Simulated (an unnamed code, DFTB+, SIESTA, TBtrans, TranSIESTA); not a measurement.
# bicyclooctanedithiolate between two Ag chains (relaxed at zero bias, lead layers held): electron transport, part 3 of 7

Aim: how much does the transmission of bicyclooctanedithiolate between two Ag chains (relaxed at zero bias, lead layers held) hang on the level of theory? The current runs along the third cell vector; the first and last atoms are layers of the leads.

SIESTA 5.4.2, the unnamed code, TranSIESTA 5.4.2, TBtrans 5.4.2 and DFTB+ 25.1; PBE, numerical atomic orbitals (DZP), PseudoDojo norm-conserving files converted to PSML; other levels are named step by step (the session's first sound run).

So far. Step 2 (Relaxing the channel): The path lists 23 of the run's 24 geometries; the energy of the last one is missing from the table. From the first geometry to the last the energy changes by -0.502 eV. Step 4 (One principal layer of the lead): SIESTA lists orbital radii in bohr. The longest on the lead's atoms, 6.90 bohr, is 3.65 Å, so two such orbitals overlap up to 7.30 Å; the nearest atoms of layers two apart are 10.64 Å apart.

**5. Self-consistent junction, 0 V, case PBE, DZP**

This step: PBE, numerical atomic orbitals (DZP), PseudoDojo norm-conserving files converted to PSML; open system by non-equilibrium Green functions (TranSIESTA 5.4.2).

System of this step: bicyclooctanedithiolate between two Ag chains as built, then relaxed. The cell holds 32 atoms: 10 Ag, 2 S, 12 H and 8 C. Cell: a = 11.342 Å, b = 11.898 Å, c = 33.806 Å, α = 90.0°, β = 90.0°, γ = 90.0°. Regions: left electrode layer, 3 atoms (3 Ag); scattering region, 26 atoms (4 Ag, 2 S, 12 H and 8 C); right electrode layer, 3 atoms (3 Ag). Vacuum lies along a and b. The structure's axis is c.

Now the junction itself. A periodic cycle gives a start, then the density is found from Green functions with open boundaries, summed on a complex contour that starts below the deepest valence shell.

DEV.fdf reads:

```
SystemLabel DEV
NumberOfAtoms 32
NumberOfSpecies 4
%block ChemicalSpeciesLabel
  1 47 Ag
  2 16 S
  3 1 H
  4 6 C
%endblock ChemicalSpeciesLabel
LatticeConstant 1.0 Ang
%block LatticeVectors
  11.342042 0.000000 0.000000
  0.000000 11.897558 0.000000
  0.000000 0.000000 33.805794
%endblock LatticeVectors
AtomicCoordinatesFormat Ang
%block AtomicCoordinatesAndAtomicSpecies
  5.671021 5.948779 1.330000 1
  5.671021 5.948779 3.990000 1
  5.671021 5.948779 6.650000 1
  5.842308 5.707682 9.296141 1
  5.633220 5.698422 12.034218 1
  6.825360 4.973809 13.937742 2
  3.977787 4.832211 15.089064 3
  4.833698 3.287270 15.372488 3
  5.185369 7.051998 15.498029 3
  6.078713 5.062465 15.637987 4
  4.722668 4.330661 15.755185 4
  6.886743 7.051182 16.047176 3
  5.913297 6.514242 16.154048 4
  7.250148 3.287192 16.187502 3
  8.101295 4.833866 16.465277 3
  7.108061 4.331603 16.557446 4
  4.233953 4.331578 17.248126 4
  3.240748 4.833860 17.340195 3
  4.091891 3.287119 17.617995 3
  5.428699 6.514184 17.651671 4
  4.455348 7.051327 17.758358 3
  6.619329 4.330614 18.050451 4
  5.263240 5.062414 18.167773 4
  6.156795 7.052120 18.307643 3
  6.508512 3.287140 18.433078 3
  7.364409 4.832162 18.716603 3
  4.515744 4.973372 19.868067 2
  5.708820 5.698539 21.771715 1
  5.499730 5.707724 24.509724 1
  5.671021 5.948779 27.155794 1
  5.671021 5.948779 29.815794 1
  5.671021 5.948779 32.475794 1
%endblock AtomicCoordinatesAndAtomicSpecies
XC.Functional GGA
XC.Authors PBE
PAO.BasisSize DZP
PAO.EnergyShift 0.01 Ry
PAO.SplitNorm 0.15
Mesh.Cutoff 300 Ry
ElectronicTemperature 300 K
Spin non-polarized
MaxSCFIterations 200
SCF.MustConverge true
SCF.DM.Tolerance 0.002
SCF.H.Tolerance 0.03 eV
TS.SCF.DM.Tolerance 0.0001
TS.SCF.H.Tolerance 2.205e-04 Ry
SCF.Mixer.Method Pulay
SCF.Mixer.Weight 0.1
SCF.Mixer.History 10
WriteMullikenPop 1
%block kgrid.MonkhorstPack
  1 0 0 0.0
  0 1 0 0.0
  0 0 5 0.0
%endblock kgrid.MonkhorstPack
%block TS.Elecs
  Left
  Right
%endblock TS.Elecs
%block TS.Elec.Left
  HS ELEC.TSHS
  DM-init bulk
  chemical-potential Left
  semi-inf-direction -A3
  electrode-position 1
  bulk true
  Eta 0.0001 eV
  Out-of-core true
  tbt.Out-of-core false
%endblock TS.Elec.Left
%block TS.Elec.Right
  HS ELEC.TSHS
  DM-init bulk
  chemical-potential Right
  semi-inf-direction +A3
  electrode-position end -1
  bulk true
  Eta 0.0001 eV
  Out-of-core true
  tbt.Out-of-core false
%endblock TS.Elec.Right
%block TS.ChemPots
  Left
  Right
%endblock TS.ChemPots
%block TS.ChemPot.Left
  mu V/2
  contour.eq
    begin
      C-Left
      T-Left
    end
%endblock TS.ChemPot.Left
%block TS.Contour.C-Left
  part circle
  from -110.0 eV + V/2 to -10 kT + V/2
  points 40
  method g-legendre
%endblock TS.Contour.C-Left
%block TS.Contour.T-Left
  part tail
  from prev to inf
  points 10
  method g-fermi
%endblock TS.Contour.T-Left
%block TS.ChemPot.Right
  mu -V/2
  contour.eq
    begin
      C-Right
      T-Right
    end
%endblock TS.ChemPot.Right
%block TS.Contour.C-Right
  part circle
  from -110.0 eV - V/2 to -10 kT - V/2
  points 40
  method g-legendre
%endblock TS.Contour.C-Right
%block TS.Contour.T-Right
  part tail
  from prev to inf
  points 10
  method g-fermi
%endblock TS.Contour.T-Right
TS.Elecs.Neglect.Principal true
TS.Contours.Eq.Pole 2.5 eV
%block TS.Contours.nEq
  neq
%endblock TS.Contours.nEq
%block TS.Contour.nEq.neq
  part line
  from -|V|/2 - 5 kT to |V|/2 + 5 kT
  delta 0.02 eV
  method mid-rule
%endblock TS.Contour.nEq.neq
SaveElectrostaticPotential true
DM.UseSaveDM true
SolutionMethod transiesta
TS.Voltage 0 eV
TS.SCF.dQ.Converge false
TS.Contours.nEq.Eta 0.005 eV
```

On the command line:

```
> OMP_NUM_THREADS=1 mpirun -n 2 siesta DEV.fdf > dzp.scf0.out
```

Output:

```text
[set-up: chosen lines alone; mixer, timer, moment and ruler lines and repeats of a warning are left out throughout]
                           *  WELCOME TO SIESTA  *
reinit: Reading from file DEV.fdf
reinit: System Label: DEV
Semicore shell(s) with  8 electrons included in the valence for Ag
# WARNING: This information might be incomplete!
siesta: System type = chain
initatomlists: Number of atoms, orbitals, and projectors:     32   380   340
redata: Spin configuration                          = none
redata: Mesh Cutoff                                 =   300.0000 Ry
redata: Max. number of SCF Iter                     =      200
Total number of electrons:   246.000000
siesta: k-grid: Number of k-points = 3
ts: Voltage                                         =    0.0000 Volts
ts: Electronic temperature                          =  300.000000 K
ts: Solution method                                 =    BTD
ts:           >> Electrodes <<
ts: >> Left
ts:   Semi-infinite direction for electrode         = negative wrt. E3
ts:   Chemical shift                                =    0.000000 eV
ts:   Electronic temperature                        =  300.000000 K
ts:   Bulk H, S in electrode region                 =    T
ts: >> Right
ts:   Semi-infinite direction for electrode         = positive wrt. E3
ts:   Chemical shift                                =    0.000000 eV
ts:   Electronic temperature                        =  300.000000 K
ts:   Bulk H, S in electrode region                 =    T
ts:            >> Residual contour <<
ts:    Number of poles                              =   16
ts:          >> Equilibrium contour <<
 Left principal cell is perfect!
 Right principal cell is perfect!
Attempting to read DM, EDM from TSDE file... Failed...
Attempting to read DM from file... Failed...
transiesta: Initialization run using siesta
InitMesh: MESH = 120 x 128 x 360 = 5529600
InitMesh: Mesh cutoff (required, used) =   300.000   309.373 Ry
[...]
iscf     Eharris(eV)        E_KS(eV)     FreeEng(eV)     dDmax    Ef(eV) dHmax(eV)
   scf:    1   -44036.067248   -44172.334723   -44172.419896  1.883176 -2.197407 21.390176
   scf:    2   -44254.012443   -44226.036624   -44226.055533  1.118506 -3.028663 18.734400
   scf:    3   -44248.597768   -44240.514149   -44240.514460  0.447688 -3.719805  6.918813
   scf:    4   -44245.861953   -44246.166138   -44246.236912  0.272403 -3.864491  5.112254
   scf:    5   -44247.608522   -44247.118084   -44247.166351  0.137437 -3.914881  2.581987
   scf:    6   -44219.115555   -44237.697003   -44237.746954  0.703679 -3.793753 16.301098
   scf:    7   -44248.139408   -44245.181122   -44245.254474  0.651584 -4.024424 10.353849
   scf:    8   -44246.019162   -44247.863829   -44247.870969  0.593820 -4.161175  2.274501
   scf:    9   -44247.746069   -44247.828726   -44247.835893  0.043124 -4.227713  2.960794
   scf:   10   -44248.020284   -44247.928524   -44247.940480  0.007552 -4.212469  2.510299
   scf:   11   -44247.880753   -44248.130386   -44248.179472  0.116426 -4.146494  0.956721
   scf:   12   -44248.183341   -44248.167318   -44248.210381  0.034227 -4.152464  0.189108
   scf:   13   -44248.166925   -44248.169821   -44248.210178  0.013487 -4.166009  0.231523
   scf:   14   -44248.170009   -44248.170225   -44248.211656  0.005423 -4.163821  0.086693
   scf:   15   -44248.156047   -44248.165136   -44248.209797  0.013698 -4.162426  0.245057
   scf:   16   -44248.171099   -44248.168606   -44248.211787  0.006582 -4.165512  0.085685
   scf:   17   -44248.170222   -44248.169510   -44248.212028  0.003173 -4.167207  0.011676
   scf:   18   -44248.169388   -44248.169450   -44248.212026  0.000244 -4.167782  0.013982
SCF Convergence by DM+H criterion
max |DM_out - DM_in|         :     0.0002440202
max |H_out - H_in|      (eV) :     0.0139819212
SCF cycle converged after 18 iterations
[...]
*  WELCOME TO TRANSIESTA  *
[...]
transiesta: Initializing bulk DM in electrodes.
[...]
transiesta: Charge distribution, target =    246.00000
Total charge                  [Q]  :    246.06906
Device                        [D]  :    131.66561
Left                          [E1] :    56.64804
Left                 / device [C1] :     0.37769
Right                         [E2] :    56.64804
Right                / device [C2] :     0.37772
Other                         [O]  :      0.35196
Excess charge                [dQ]  :  6.90597E-02
ts-q:         D        E1        C1        E2        C2         dQ
ts-q:   132.018    56.648     0.373    56.648     0.373  0.411E+00
[...]
iscf     Eharris(eV)        E_KS(eV)     FreeEng(eV)     dDmax    Ef(eV) dHmax(eV)
ts-scf:    1   -52645.115493   -52644.054906   -52644.054906  0.086968 -4.167782  1.531592
ts-q:   129.240    56.648     0.368    56.648     0.368 -0.238E+01
ts-scf:    2   -52563.311520   -52617.389379   -52617.389379  0.941882 -4.167782 18.665831
ts-q:   131.875    56.648     0.369    56.648     0.369  0.261E+00
ts-scf:    3   -52652.437243   -52643.303648   -52643.303648  0.923328 -4.167782  0.994683
ts-q:   131.750    56.648     0.368    56.648     0.368  0.134E+00
ts-scf:    4   -52642.117304   -52642.705777   -52642.705777  0.031821 -4.167782  0.411516
ts-q:   131.740    56.648     0.368    56.648     0.368  0.124E+00
ts-scf:    5   -52642.628493   -52642.666831   -52642.666831  0.010422 -4.167782  0.274592
ts-q:   131.608    56.648     0.370    56.648     0.370 -0.353E-02
ts-scf:    6   -52641.481025   -52642.095114   -52642.095114  0.045380 -4.167782  0.827908
ts-q:   131.692    56.648     0.369    56.648     0.369  0.783E-01
ts-scf:    7   -52642.777175   -52642.453133   -52642.453133  0.039783 -4.167782  0.134423
ts-q:   131.768    56.648     0.369    56.648     0.369  0.154E+00
ts-scf:    8   -52643.042128   -52642.765080   -52642.765080  0.029456 -4.167782  0.496756
ts-q:   131.724    56.648     0.369    56.648     0.369  0.110E+00
ts-scf:    9   -52642.421298   -52642.591913   -52642.591913  0.019233 -4.167782  0.131456
ts-q:   131.691    56.648     0.369    56.648     0.369  0.766E-01
ts-scf:   10   -52642.279596   -52642.434203   -52642.434203  0.011054 -4.167782  0.106408
ts-q:   131.699    56.648     0.368    56.648     0.369  0.845E-01
ts-scf:   11   -52642.493767   -52642.464753   -52642.464753  0.004034 -4.167782  0.052025
ts-q:   131.697    56.648     0.369    56.648     0.369  0.825E-01
ts-scf:   12   -52642.457784   -52642.461161   -52642.461161  0.003136 -4.167782  0.070515
ts-q:   131.706    56.648     0.369    56.648     0.369  0.920E-01
ts-scf:   13   -52642.545927   -52642.504468   -52642.504468  0.003140 -4.167782  0.003031
ts-q:   131.709    56.648     0.369    56.648     0.369  0.947E-01
ts-scf:   14   -52642.527161   -52642.516066   -52642.516066  0.001385 -4.167782  0.025903
ts-q:   131.706    56.648     0.369    56.648     0.369  0.917E-01
ts-scf:   15   -52642.491149   -52642.503364   -52642.503364  0.001318 -4.167782  0.001332
ts-q:   131.706    56.648     0.369    56.648     0.369  0.918E-01
ts-scf:   16   -52642.503907   -52642.503641   -52642.503641  0.000076 -4.167782  0.000056
SCF Convergence by DM+H criterion
max |DM_out - DM_in|         :     0.0000763158
max |H_out - H_in|      (eV) :     0.0000559650
     Q(TS) - Q(dev)          :     0.0917961339
SCF cycle converged after 16 iterations
[...]
siesta: E_KS(eV) =           -44248.2658
[...]
Max    0.300827    constrained
[...]
Max    0.300827    constrained
[...]
transiesta: Charge distribution, target =    246.00000
Total charge                  [Q]  :    246.09180
Device                        [D]  :    131.70626
Left                          [E1] :    56.64804
Left                 / device [C1] :     0.36873
Right                         [E2] :    56.64804
Right                / device [C2] :     0.36876
Other                         [O]  :      0.35196
Excess charge                [dQ]  :  9.17961E-02
[...]
siesta: Final energy (eV):
siesta:  Band Struct. =   -6659.314695
siesta:       Kinetic =   15806.723939
siesta:       Hartree =   40483.854985
siesta:         Edftu =       0.000000
siesta:       Eso     =       0.000000
siesta:    Ext. field =       0.000000
siesta:         Exch. =   -6658.194397
siesta:         Corr. =    -399.780577
siesta:     Bulk bias =       0.000000
siesta:   Exch.-corr. =   -7057.974974
siesta:  Ion-electron =  -97335.030434
siesta:       Ion-ion =    3854.160669
siesta:       Ekinion =       0.000000
siesta: D3 dispersion =       0.000000
siesta:         Total =  -44248.265815
ts:         E-dN  =       0.000000
ts:     Band Stru =   -3031.018722
ts:       Kinetic =    7086.859981
ts:      Ion-elec =  -97009.404302
ts:         Total =  -52642.503641
siesta:         Fermi =      -4.167782
siesta: Atomic forces (eV/Ang):
siesta:      1   -0.000028    0.000071    0.002400
siesta:      2    0.009542   -0.011797   -0.166589
siesta:      3   -0.152326    0.152051   -0.045281
siesta:      4    0.165697   -0.206487    0.300827
siesta:      5   -0.015149   -0.012663    0.006359
siesta:      6    0.019188    0.026777   -0.032068
siesta:      7   -0.001745    0.011953   -0.002679
siesta:      8    0.005650    0.002624   -0.001567
siesta:      9   -0.003997    0.003386   -0.009727
siesta:     10   -0.010451    0.020035   -0.015296
siesta:     11    0.011987    0.009023    0.010737
siesta:     12    0.002780    0.007291   -0.007649
siesta:     13    0.001979   -0.013078   -0.009912
siesta:     14   -0.000008    0.008294   -0.014156
siesta:     15    0.004596    0.007200   -0.006799
siesta:     16   -0.009203   -0.000260   -0.012564
siesta:     17    0.009374   -0.001014    0.013737
siesta:     18   -0.005411    0.007196    0.007489
siesta:     19   -0.000312    0.008983    0.014239
siesta:     20    0.001518   -0.008386    0.013230
siesta:     21   -0.003112    0.006660    0.008609
siesta:     22   -0.008646    0.010226   -0.007092
siesta:     23    0.007268    0.018373    0.015928
siesta:     24    0.000324    0.000446    0.007554
siesta:     25   -0.006227    0.003680    0.001280
siesta:     26   -0.001629    0.010247    0.000175
siesta:     27   -0.010323    0.030211    0.030696
siesta:     28    0.011652   -0.014677   -0.010495
siesta:     29   -0.165671   -0.206336   -0.299949
siesta:     30    0.152267    0.151950    0.044675
siesta:     31   -0.009543   -0.011797    0.166366
siesta:     32    0.000028    0.000071   -0.002386
siesta: ----------------------------------------
siesta:    Tot    0.000071    0.010252    0.000093
[...]
WARNING: BASIS_ENTHALPY and BASIS_HARRIS_ENTHALPY files are deprecated. They will be removed in future releases.
[...]
Mulliken Atomic Populations:
Atom #   charge [q] valence [e]  Species
     1     0.000000   19.000000  Ag
     2     0.000831   18.999169  Ag
     3    -0.009219   19.009219  Ag
     4    -0.023780   19.023780  Ag
     5     0.061815   18.938185  Ag
     6    -0.183384    6.183384  S
     7    -0.186393    1.186393  H
     8    -0.187776    1.187776  H
     9    -0.188196    1.188196  H
    10     0.200878    3.799122  C
    11     0.346672    3.653328  C
    12    -0.189109    1.189109  H
    13     0.344470    3.655530  C
    14    -0.185633    1.185633  H
    15    -0.185987    1.185987  H
    16     0.338947    3.661053  C
    17     0.338974    3.661026  C
    18    -0.185992    1.185992  H
    19    -0.185638    1.185638  H
    20     0.344479    3.655521  C
    21    -0.189103    1.189103  H
    22     0.346678    3.653322  C
    23     0.200742    3.799258  C
    24    -0.188195    1.188195  H
    25    -0.187766    1.187766  H
    26    -0.186386    1.186386  H
    27    -0.183432    6.183432  S
    28     0.061902   18.938098  Ag
    29    -0.023794   19.023794  Ag
    30    -0.009231   19.009231  Ag
    31     0.000830   18.999170  Ag
    32    -0.000000   19.000000  Ag
--------------------
 Total    -0.091796
[...]
dhscf: Vacuum level (max, mean) =    0.761863    0.173153 eV
[...]
Job completed
Job completed
```

Hardware: 2 MPI ranks of Intel Xeon 6975P-C (Granite Rapids), shared host.

Numbers from this step:

```
orbitals                         : 380
excess charge of the open region : 0.0918 e
```

The open region is not held to a fixed charge; it ends 0.092 electron over neutrality, which can shift levels.

[end of part 3 of 7]

[Logs are printed without paths, hosts, clocks, repeated set-up lines and the standing remarks that a program may print on its own settings, such as how far it seeks lower states.]

[Hosts, paths, dates, database ids (printed as entryN), source tags and the programs' standing remarks are cut or masked in the printed files.]

[The hand estimate by Mott's formula is printed only where it lies within 25 % of the full integral.]
